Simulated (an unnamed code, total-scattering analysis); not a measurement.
**Worked example: from partials to totals in TiO2**

A simulated model of TiO2 at 2300 K, fixed volume (mean pressure 2.6 GPa), from ab initio molecular dynamics with the unnamed code (PBE, plane waves, PAW set soft_1, Langevin thermostat, no spin, fixed volume). The average runs over 2.88 ps of 123 atoms, so shells between rare elements are rough. Mean temperature 2396 K, largest m.s.d. 10.49 Å², energy drift -19 meV an atom (last third less first, no steady trend), Langevin friction 2 ps⁻¹; the first quarter of the run is discarded. Start: last frame of a classical run of this cell at the same density and temperature. It is a liquid. Atom fractions Ti 0.3333, O 0.6667; masses Ti 47.867, O 15.999 u; density 3.2000 g/cm³; coherent lengths Ti -3.37, O 5.8037 fm. Faber–Ziman partials at a few Q:

| Q (Å⁻¹) | S Ti–O | S O–O | S Ti–Ti |
| --- | --- | --- | --- |
| 2.50 | -1.076 | 2.221 | 2.419 |
| 3.50 | 1.425 | 0.747 | 0.666 |
| 5.30 | 0.738 | 1.147 | 0.877 |

The pair function g(TiO), r in Å, every 0.06 Å up to its first minimum: 1.53 0.08, 1.59 0.47, 1.65 1.56, 1.71 2.98, 1.77 4.29, 1.83 4.90, 1.89 4.51, 1.95 3.95, 2.01 3.04, 2.07 2.37, 2.13 1.85, 2.19 1.45, 2.25 1.02, 2.31 0.79, 2.37 0.65, 2.43 0.56, 2.49 0.48, 2.55 0.39, 2.61 0.40, 2.67 0.34, 2.73 0.32, 2.79 0.32.

**Tasks.** (a) The number density. (b) The neutron weights. (c) The neutron S(Q) at the listed Q. (d) The Bhatia–Thornton terms S_NN and S_CC there. (e) The number of O around Ti.

(a) The mean mass is 0.3333×47.867 + 0.6667×15.999 = 26.621 u, so ρ₀ = 3.2000/(26.621 × 1.66054) = 0.07239 Å⁻³.

(b) ⟨b⟩ = 0.3333×(-3.37) + 0.6667×5.8037 = 2.746 fm. The weight of a pair is ci cj bi bj (2 − δij)/⟨b⟩²: Ti–O -1.153, O–O 1.985, Ti–Ti 0.167; they sum to 1.000.

(c) S = 1 + Σ w (Sij − 1). At 2.50 Å⁻¹: 1 + 2.393 + 2.424 + 0.237 = 6.054; O–O pushes up most. At 3.50 Å⁻¹: 1 − 0.490 − 0.502 − 0.056 = -0.048; O–O pulls down most. At 5.30 Å⁻¹: 1 + 0.302 + 0.292 − 0.021 = 1.573; Ti–O pushes up most; Ti–Ti pulls down most.

(d) S_NN = c₁²S₁₁ + c₂²S₂₂ + 2c₁c₂S₁₂ and S_CC = c₁c₂[1 + c₁c₂(S₁₁ + S₂₂ − 2S₁₂)], with 1 = Ti: 2.50 Å⁻¹: S_NN = 0.78, S_CC/(c₁c₂) = 2.51; 3.50 Å⁻¹: S_NN = 1.04, S_CC/(c₁c₂) = 0.68; 5.30 Å⁻¹: S_NN = 0.94, S_CC/(c₁c₂) = 1.12. A random mixture has S_CC/(c₁c₂) = 1; a value well above it means concentration waves of period 2π/Q: alternation near the main peak or below it, clustering toward Q = 0.

(e) n = 4πρ₀ c(O) Σ r² g Δr. The sum Σ r² g over the listed points is 145.0 Å², so n = 4π × 0.07239 × 0.6667 × 145.0 × 0.06 = 5.27; counting pairs in the frames up to 2.82 Å gives 5.28. By balance, each O has n c(Ti)/c(O) = 2.64 Ti.

The run (unnamed code, dynamics of 2554 steps, PBE, TiO2, 123 atoms, k-mesh 1×1×1, cutoff 420 eV) took 34 min on 1 × NVIDIA GB200 (shared by up to 3 runs) with 16 threads of Arm Neoverse V2, shared host.
